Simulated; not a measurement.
# The 1T-SnS2 bilayer (AA) between two gates, part 3 of 4

How does the 1T-SnS2 bilayer (AA) take up charge from its gate?

Plane-wave DFT, PBEsol-D3(BJ), built-in PAW.

So far. Step 8 (Gated layer, added electrons 10×10¹³ per cm²): Against the uncharged case this takes +5.33 V.

## 9. Gated layer, added electrons -10×10¹³ per cm²

The input, input.yaml:

```yaml
crystal:
  lattice:
    - [3.622248657, 0.0, 0.0]
    - [-1.8111243285, 3.1369593558, 0.0]
    - [0.0, 0.0, 45.1359155681]
  atoms:
    - { symbol: S, position: [0.6666666667, 0.3333333333, 0.4054420913] }
    - { symbol: Sn, position: [0.0, 0.0, 0.4381963111] }
    - { symbol: S, position: [0.3333333333, 0.6666666667, 0.4709293043] }
    - { symbol: S, position: [0.6666666667, 0.3333333333, 0.5290706957] }
    - { symbol: Sn, position: [0.0, 0.0, 0.5618036889] }
    - { symbol: S, position: [0.3333333333, 0.6666666667, 0.5945579087] }
  periodic: [true, true, false]
  symmetry: { detect: true }
total_charge: 0.113628
kpoints:
  mp_grid: { grid: [48, 48, 1] }
  band_path:
    path: [[0, 0, 0], [0.5, 0, 0], [0.33333333, 0.33333333, 0], [0, 0, 0]]
    npoints: 16
hamiltonian:
  xc: pbesol
  dispersion: d3bj
scf:
  occupations: { method: fermi_dirac, width: 0.02585 }
  convergence: { dr2_threshold: 1.0e-10 }
output:
  forces: true
  eigenvalues: true
  dos: { projected: true, e_range: [-3, 3], de: 0.01 }
  write_potential: true
  write_density: true
  volumetric_format: npy
  elf: true
external_charges:
  - { charge: 0, barrier: 10, axis: 3, height: 31.336, sigma: 0.25 }
  - { charge: -0.056814, axis: 3, height: 32.836, sigma: 0.5 }
  - { charge: 0, barrier: 10, axis: 3, height: 13.8, sigma: 0.25 }
  - { charge: -0.056814, axis: 3, height: 12.3, sigma: 0.5 }
```

The run is started by

```sh
dft run input.yaml --threads 4 --pin off --max-ram 12288MiB --backend cpu --events-out ev --progress --plain --runs-dir out
```

Numbers of over 12 decimals in the logs are rounded to 6 here.

Output:

```text
[...]
Crystal: 6 atoms, lattice volume = 512.872 Å³
Basis set: ecut = 420 eV, 9871 PW (Γ), exchange–correlation on 50×50×640 points (8 copies of the dense FFT grid, shifted against one another)
Bands: 32, of which v1, the nominal top of the filled ones, is band 26 counted from 1 (25 counted from 0)
Symmetry: 12 space group operations
[...]
k-points: 217 of 2304
[...]
k-point 0: bands = [... 22 lower, -11.4663, -11.4663, -11.3698, -11.3698, -8.9471, -8.1927, -7.5832, -7.5026, ... 2 higher]
  k-point 1: bands = [... 22 lower, -11.4889, -11.4608, -11.3890, -11.3620, -8.9157, -8.1847, -7.5528, -7.4704, ... 2 higher]
  k-point 2: bands = [... 22 lower, -11.5149, -11.4474, -11.4385, -11.3424, -8.8281, -8.1652, -7.4649, -7.3789, ... 2 higher]
  k-point 216: bands = [... 22 lower, -12.4670, -12.4670, -11.6514, -11.6514, -9.0729, -8.2594, -5.6157, -5.6157, ... 2 higher]
[key lines of the parts left out:]
SCF converged after 12 iterations
Free energy (F): -15442.049753 eV
Fermi energy:    -11.233374 eV
```

Elapsed: 3.3 min, on 4 threads of Arm Neoverse V1, shared host; peak memory 2.9 GiB.

Against the uncharged case this takes -5.35 V.

## 10. The series together

This step: plane-wave DFT, PBEsol-D3(BJ), built-in PAW; charging by gates.

The potential behind each gate is read from every run and counted from the uncharged case.

Voltage on the gate against the layer's Fermi level, from the uncharged case, mean of the two gates. Gate voltage against added electrons:

```tsv
added electrons (10¹³ per cm²)	gate voltage (V)
-10.00	-5.35
-3.00	-2.08
-1.00	-1.14
0.00	0
1.00	1.14
3.00	2.09
10.00	5.33
```

Charge step over voltage step between neighbouring densities. Table of total capacitance by added electrons:

```tsv
added electrons (10¹³ per cm²)	total capacitance (µF/cm²)
-6.50	3.44
-2.00	3.39
-0.50	1.41
0.50	1.40
2.00	3.37
6.50	3.46
```

By hand: 10¹³ electrons per cm² are 0.001 e/Å², which by Gauss's law end a field of 0.181 V/Å. At 10×10¹³ holes per cm², shared by two gates, the field towards a gate is 0.905 V/Å, which over the 6 Å from the outer atoms would drop 5.43 V; the run needs 5.35 V.

## 11. Relaxing the charged layer, added electrons -10×10¹³ per cm²

This step: plane-wave DFT, PBEsol-D3(BJ), built-in PAW.

The charge changes the bonds and the gates pull on the outer atoms, so the atoms are relaxed, with one height held.

input.yaml, the sections that differ from step 9:

```yaml
kpoints:
  mp_grid: { grid: [18, 18, 1] }
scf:
  occupations: { method: fermi_dirac, width: 0.05 }
  convergence: { dr2_threshold: 1.0e-09 }
relax:
  f_tol: 0.003
  max_steps: 50
  constraints: [{ site: 3, fix: z }]
output:
  write_potential: true
  write_density: true
  volumetric_format: npy
# crystal, total_charge, hamiltonian, external_charges: as in step 9
```

Output:

```text
Warning: crystal.symmetry: narrowed to the stabiliser of the relax constraints — unitary ops 12 → 6; lowered at sites 2, 3 (the operations that carried what is held of a site onto what its image site leaves free; the constrained walk keeps no symmetry that its constraints do not admit)
[...]
Crystal: 6 atoms, lattice volume = 512.872 Å³
Basis set: ecut = 420 eV, 9871 PW (Γ), exchange–correlation on 50×50×640 points (8 copies of the dense FFT grid, shifted against one another)
Bands: 32, of which v1, the nominal top of the filled ones, is band 26 counted from 1 (25 counted from 0)
Symmetry: 6 space group operations
k-points: 37 of 324 (time reversal used)
[...]
SCF iter   1: F=—  HF=-15442.920101 eV  |F-HF|=—  |Δ(HF+E_count)|=         —  Δρ=2.01e-2  dr2=2.78e0  ethr=3.10e-3  ⟨swp⟩=19.4  Hψ=11366  notcnv=0
[...]
SCF iter  10: F=-15442.057106 eV  HF=-15442.057106 eV  |F-HF|=3.86e-9  |Δ(HF+E_count)|=   4.99e-9  Δρ=1.47e-7  dr2=1.51e-10  ethr=1.93e-12  ⟨swp⟩=16.0  Hψ=12464  notcnv=0
SCF 1 converged in 10 iterations: F = -15442.057106 eV  dr2 = 1.51e-10
[...]
relax step   1: F+E_penalty+E_count = -15442.05710608 eV  Δ(F+E_penalty+E_count) = +0.000e0 eV  max|allowed force component| = 1.549e-1 eV/Å  Δτ_max = 0.0000 Å  (10 SCF iters, accepted)
[...]
SCF iter  11: F=-15442.058748 eV  HF=-15442.058748 eV  |F-HF|=4.37e-9  |Δ(HF+E_count)|=   1.29e-8  Δρ=1.38e-7  dr2=1.52e-10  ethr=1.93e-12  ⟨swp⟩=15.4  Hψ=12234  notcnv=0
SCF 2 converged in 11 iterations: F = -15442.058748 eV  dr2 = 1.52e-10
[...]
relax step   2: F+E_penalty+E_count = -15442.05874767 eV  Δ(F+E_penalty+E_count) = -1.642e-3 eV  max|allowed force component| = 1.090e-1 eV/Å  Δτ_max = 0.0880 Å  (11 SCF iters, accepted)
SCF iter   1: F=—  HF=-15442.059766 eV  |F-HF|=—  |Δ(HF+E_count)|=         —  Δρ=3.57e-4  dr2=1.73e-3  ethr=1.85e-5  ⟨swp⟩=4.3  Hψ=3178  notcnv=0  defer=69
[...]
SCF iter  10: F=-15442.059654 eV  HF=-15442.059654 eV  |F-HF|=5.14e-9  |Δ(HF+E_count)|=   1.10e-9  Δρ=1.57e-7  dr2=1.32e-10  ethr=1.93e-12  ⟨swp⟩=15.6  Hψ=12192  notcnv=0
SCF 3 converged in 10 iterations: F = -15442.059654 eV  dr2 = 1.32e-10
relax step   3: F+E_penalty+E_count = -15442.05965362 eV  Δ(F+E_penalty+E_count) = -9.060e-4 eV  max|allowed force component| = 2.420e-3 eV/Å  Δτ_max = 0.0166 Å  (10 SCF iters, accepted)
[...]
the band table was solved once a step of the walk had ended and its energy, with any forces and stress, was formed, with the checks that follow a solve (10103 applications of the Hamiltonian). They found nothing against the state; the energy, forces and stress were not computed again (output.eigenvalues in the input reference)
[...]
SCF converged after 10 iterations
Free energy (F): -15442.059654 eV
[...]
Internal energy: -15442.043750 eV  (E = F + TS)
E sigma→0 (E₀):  -15442.051702 eV
Entropy (-TS):   -0.015903 eV (-2.651 meV/atom)
Fermi energy:    -11.160999 eV
[...]
--- Forces (eV/Å), atoms and charges each counted from 1 ---
  atom   1  S      0.00000000    -0.00000000     0.00134630
  atom   2  Sn    -0.00000000     0.00000000    -0.00155278
  atom   3  S      0.00000000     0.00000000     0.00014166
  atom   4  S      0.00000000    -0.00000000    -0.00104209
  atom   5  Sn     0.00000000     0.00000000     0.00242033
  atom   6  S      0.00000000     0.00000000    -0.00132971
  external charge   1     0.00000000     0.00000000     0.00007240
  external charge   2     0.00000000     0.00000000    -0.02570157
  external charge   3     0.00000000     0.00000000    -0.00005613
  external charge   4     0.00000000     0.00000000     0.02570157
  max |Σ_I F_I| component, the external charges' with the atoms': 1.90e-8 eV/Å
--- Band table (eV; the first three rows and the last of 37) ---
  k-point 0: bands = [... 22 lower, -11.4949, -11.4949, -11.3635, -11.3635, -8.9561, -8.1743, -7.5677, -7.5042, ... 2 higher]
  k-point 1: bands = [... 22 lower, -11.5237, -11.4640, -11.4279, -11.3195, -8.7540, -8.1369, -7.3761, -7.2919, ... 2 higher]
  k-point 2: bands = [... 22 lower, -11.9065, -11.4427, -11.3470, -11.2637, -8.3957, -8.1519, -6.9572, -6.8332, ... 2 higher]
  k-point 36: bands = [... 22 lower, -12.5150, -12.5150, -11.6188, -11.6188, -9.1304, -8.2459, -5.6392, -5.6391, ... 2 higher]
--- Relaxed structure (3 steps of the walk, 3 accepted, 0 SCFs on fresh bases) ---
  F+E_penalty+E_count = -15442.05965362 eV   max|allowed force component| = 2.420e-3 eV/Å
  cell:  # Å, volume = 512.8725 Å³
    - [3.622249, 0.0, 0.0]
    - [-1.811124, 3.136959, 0.0]
    - [0.0, 0.0, 45.1359155681]
  atoms:
    - { symbol: S, position: [0.666667, 0.333333, 0.406899] }
    - { symbol: Sn, position: [7.247664695684507e-19, 0, 0.439510] }
    - { symbol: S, position: [0.333333, 0.666667, 0.472509] }
    - { symbol: S, position: [0.666667, 0.333333, 0.529071] }
    - { symbol: Sn, position: [-7.257587099833168e-19, 0, 0.562068] }
    - { symbol: S, position: [0.333333, 0.666667, 0.594679] }
```

The job ended after 67 s (4 threads; peak memory 1 GiB; 4.4 min of CPU time).

The steps of the relaxation:

```tsv
step	energy less that of the first step (eV)	largest force component (eV/Å)
1	0.0000	0.1549
2	-0.0016	0.1090
3	-0.0025	0.0024
```

The atoms that moved most (Å):

```tsv
atom	dx	dy	dz	length
S3	0.000	0.000	0.071	0.071
S1	0.000	0.000	0.066	0.066
Sn2	0.000	0.000	0.059	0.059
Sn5	0.000	0.000	0.012	0.012
S6	0.000	0.000	0.005	0.005
```

The relaxed structure:

```xyz
6
Lattice="3.6222 0.0000 0.0000 -1.8111 3.1370 0.0000 0.0000 0.0000 45.1359" Properties=species:S:1:pos:R:3
S     1.8111    1.0457   18.3658
Sn    0.0000    0.0000   19.8377
S     0.0000    2.0913   21.3271
S     1.8111    1.0457   23.8801
Sn    0.0000    0.0000   25.3695
S     0.0000    2.0913   26.8414
```

This step gave:

| Quantity | Value |
| --- | --- |
| energy at zero smearing | -15442.0517 eV |
| potential beyond the upper barrier and gate, less the barrier, from the Fermi level | 11.13 eV |

The relaxation took 3 steps and lowered the energy by 0.0025 eV; the largest force on the free atoms ends at 0.0024 eV/Å.

## 12. Relaxing the charged layer, added electrons 10×10¹³ per cm²

input.yaml: that of step 11 with these lines changed.

```diff
@@ -14,3 +14,3 @@
   symmetry: { detect: true }
-total_charge: 0.113628
+total_charge: -0.113628
 kpoints:
@@ -29,5 +29,5 @@
   - { charge: 0, barrier: 10, axis: 3, height: 31.336, sigma: 0.25 }
-  - { charge: -0.056814, axis: 3, height: 32.836, sigma: 0.5 }
+  - { charge: 0.056814, axis: 3, height: 32.836, sigma: 0.5 }
   - { charge: 0, barrier: 10, axis: 3, height: 13.8, sigma: 0.25 }
-  - { charge: -0.056814, axis: 3, height: 12.3, sigma: 0.5 }
+  - { charge: 0.056814, axis: 3, height: 12.3, sigma: 0.5 }
 output:
```

Output:

```text
[...]
Crystal: 6 atoms, lattice volume = 512.872 Å³
Basis set: ecut = 420 eV, 9871 PW (Γ), exchange–correlation on 50×50×640 points (8 copies of the dense FFT grid, shifted against one another)
Bands: 33, of which v1, the nominal top of the filled ones, is band 26 counted from 1 (25 counted from 0)
Symmetry: 6 space group operations
k-points: 37 of 324 (time reversal used)
[...]
SCF iter   1: F=—  HF=-15444.274797 eV  |F-HF|=—  |Δ(HF+E_count)|=         —  Δρ=2.00e-2  dr2=2.83e0  ethr=3.10e-3  ⟨swp⟩=18.1  Hψ=10888  notcnv=0  defer=14
[...]
SCF iter  10: F=-15443.388982 eV  HF=-15443.388982 eV  |F-HF|=6.28e-10  |Δ(HF+E_count)|=   1.87e-9  Δρ=2.84e-7  dr2=6.33e-10  ethr=1.92e-12  ⟨swp⟩=12.5  Hψ=12939  notcnv=0
SCF 1 converged in 10 iterations: F = -15443.388982 eV  dr2 = 6.33e-10
[...]
relax step   1: F+E_penalty+E_count = -15443.38898243 eV  Δ(F+E_penalty+E_count) = +0.000e0 eV  max|allowed force component| = 1.587e-1 eV/Å  Δτ_max = 0.0000 Å  (10 SCF iters, accepted)
[...]
SCF iter   9: F=-15443.390468 eV  HF=-15443.390468 eV  |F-HF|=1.11e-10  |Δ(HF+E_count)|=   3.49e-9  Δρ=1.79e-7  dr2=2.05e-10  ethr=1.92e-12  ⟨swp⟩=13.3  Hψ=10919  notcnv=0
SCF 2 converged in 9 iterations: F = -15443.390468 eV  dr2 = 2.05e-10
relax step   2: F+E_penalty+E_count = -15443.39046811 eV  Δ(F+E_penalty+E_count) = -1.486e-3 eV  max|allowed force component| = 1.507e-1 eV/Å  Δτ_max = 0.1326 Å  (9 SCF iters, accepted)
SCF iter   1: F=—  HF=-15443.393646 eV  |F-HF|=—  |Δ(HF+E_count)|=         —  Δρ=9.70e-4  dr2=5.93e-3  ethr=8.65e-5  ⟨swp⟩=5.9  Hψ=4292  notcnv=0  defer=37
[...]
SCF iter   8: F=-15443.392700 eV  HF=-15443.392700 eV  |F-HF|=1.53e-10  |Δ(HF+E_count)|=   2.22e-9  Δρ=1.51e-7  dr2=2.13e-10  ethr=1.92e-12  ⟨swp⟩=12.1  Hψ=9585  notcnv=0
SCF 3 converged in 8 iterations: F = -15443.392700 eV  dr2 = 2.13e-10
relax step   3: F+E_penalty+E_count = -15443.39270008 eV  Δ(F+E_penalty+E_count) = -2.232e-3 eV  max|allowed force component| = 1.018e-2 eV/Å  Δτ_max = 0.0427 Å  (8 SCF iters, accepted)
SCF iter   1: F=—  HF=-15443.392678 eV  |F-HF|=—  |Δ(HF+E_count)|=         —  Δρ=1.80e-4  dr2=1.08e-4  ethr=3.61e-6  ⟨swp⟩=4.1  Hψ=3679  notcnv=0  defer=37
[...]
SCF iter   6: F=-15443.392710 eV  HF=-15443.392710 eV  |F-HF|=3.98e-10  |Δ(HF+E_count)|=  9.80e-10  Δρ=2.05e-7  dr2=3.15e-10  ethr=1.92e-12  ⟨swp⟩=11.8  Hψ=12619  notcnv=0
SCF 4 converged in 6 iterations: F = -15443.392710 eV  dr2 = 3.15e-10
[...]
relax step   4: F+E_penalty+E_count = -15443.39270994 eV  Δ(F+E_penalty+E_count) = -9.869e-6 eV  max|allowed force component| = 1.395e-3 eV/Å  Δτ_max = 0.0069 Å  (6 SCF iters, accepted)
[...]
SCF converged after 6 iterations
Free energy (F): -15443.392710 eV
[...]
Internal energy: -15443.385233 eV  (E = F + TS)
E sigma→0 (E₀):  -15443.388972 eV
Entropy (-TS):   -0.007477 eV (-1.246 meV/atom)
Fermi energy:    -0.648000 eV
[...]
--- Forces (eV/Å), atoms and charges each counted from 1 ---
  atom   1  S     -0.00000000    -0.00000000     0.00139506
  atom   2  Sn     0.00000000     0.00000000    -0.00106386
  atom   3  S      0.00000000     0.00000000    -0.00119133
  atom   4  S      0.00000000    -0.00000000     0.00079827
  atom   5  Sn     0.00000000    -0.00000000     0.00042840
  atom   6  S      0.00000000     0.00000000    -0.00025267
  external charge   1     0.00000000     0.00000000     0.00060320
  external charge   2     0.00000000     0.00000000    -0.02570087
  external charge   3     0.00000000     0.00000000    -0.00071532
  external charge   4     0.00000000     0.00000000     0.02570083
  max |Σ_I F_I| component, the external charges' with the atoms': 1.72e-6 eV/Å
--- Band table (eV; the first three rows and the last of 37) ---
  k-point 0: bands = [... 22 lower, -2.4095, -2.4095, -2.3069, -2.3069, -0.0244, 0.7375, 1.4901, 1.5445, ... 3 higher]
  k-point 1: bands = [... 22 lower, -2.5279, -2.4408, -2.3763, -2.2650, 0.1867, 0.8007, 1.6932, 1.7575, ... 3 higher]
  k-point 2: bands = [... 22 lower, -2.8845, -2.4618, -2.3520, -2.2152, 0.5758, 0.8513, 2.1005, 2.1949, ... 3 higher]
  k-point 36: bands = [... 22 lower, -3.4538, -3.4538, -2.7076, -2.7076, -0.0577, 0.6663, 3.2905, 3.2905, ... 3 higher]
--- Relaxed structure (4 steps of the walk, 4 accepted, 0 SCFs on fresh bases) ---
  F+E_penalty+E_count = -15443.39270994 eV   max|allowed force component| = 1.395e-3 eV/Å
  cell:  # Å, volume = 512.8725 Å³
    - [3.622249, 0.0, 0.0]
    - [-1.811124, 3.136959, 0.0]
    - [0.0, 0.0, 45.1359155681]
  atoms:
    - { symbol: S, position: [0.666667, 0.333333, 0.403582] }
    - { symbol: Sn, position: [-1.0254623887031442e-18, 0, 0.436674] }
    - { symbol: S, position: [0.333333, 0.666667, 0.469367] }
    - { symbol: S, position: [0.666667, 0.333333, 0.529071] }
    - { symbol: Sn, position: [1.0261741617691724e-18, 0, 0.561764] }
    - { symbol: S, position: [0.333333, 0.666667, 0.594854] }
```

Run time: 78 s. Hardware: 4 threads; peak memory 1 GiB.

(Part 3 of 4 ends here.)

[Logs are printed without paths, hosts, clocks, repeated set-up lines and the standing remarks that a program may print on its own settings, such as how far it seeks lower states.]

[Hosts, paths, dates, database ids (printed as entryN), source tags and the programs' standing remarks are cut or masked in the printed files.]

[Maps of the electrostatic potential energy from the program leave out the sawtooth potential of an applied field or a dipole correction, so their vacuum need not be flat; planar profiles and work functions include it.]
